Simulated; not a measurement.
Computed results, one entry a study. Some values are withheld and marked by numbers in brackets.

```
How Ni(100) screens a field
1.0
     2.48902    0.00000    0.00000
     0.00000    2.48902    0.00000
     0.00000    0.00000   25.04000
Ni
5
Direct
  0.00000 0.00000 0.35942
  0.50000 0.50000 0.42971
  0.00000 0.00000 0.50000
  0.50000 0.50000 0.57029
  0.00000 0.00000 0.64058
# method: plane-wave DFT, r2SCAN, built-in PAW (and 1 further level or step)
# program: unnamed code
# settings of one run: cutoff 500 eV, 20×20×1 k-mesh, Fermi-Dirac occupations, smearing width 0.1 eV, collinear spin, metal Ni, face 100, 5 layers, starting moments 0.7 0.7 0.7 0.7 0.7 μB
# cost: 10 runs, 35 min in all on 4 threads of Intel Xeon 6975P-C (Granite Rapids), shared host (the runs of this entry)
# notes: The program’s warnings: stability check not made and xc potential rough in thin density. The atoms are held at bulk positions with the tabulated experimental lattice constant.
# work function: 4.94 eV
# image plane, upper face: [1]
# induced electrons on the upper face over ε₀E: -0.998
# equivalent conductor thickness p/(ε₀AE): 10.3 Å
```

Fill in the bracketed values.

[1] image plane, upper face (Ni(100)): 1.62 Å. The induced charge has its centre 1.62 Å outside the outermost atoms; this is the plane from which a capacitor's gap or an image potential counts.

[Logs are printed without paths, hosts, clocks, repeated set-up lines and the standing remarks that a program may print on its own settings, such as how far it seeks lower states.]

[Hosts, paths, dates, database ids (printed as entryN), source tags and the programs' standing remarks are cut or masked in the printed files.]

[Maps of the electrostatic potential energy from the program leave out the sawtooth potential of an applied field or a dipole correction, so their vacuum need not be flat; planar profiles and work functions include it.]
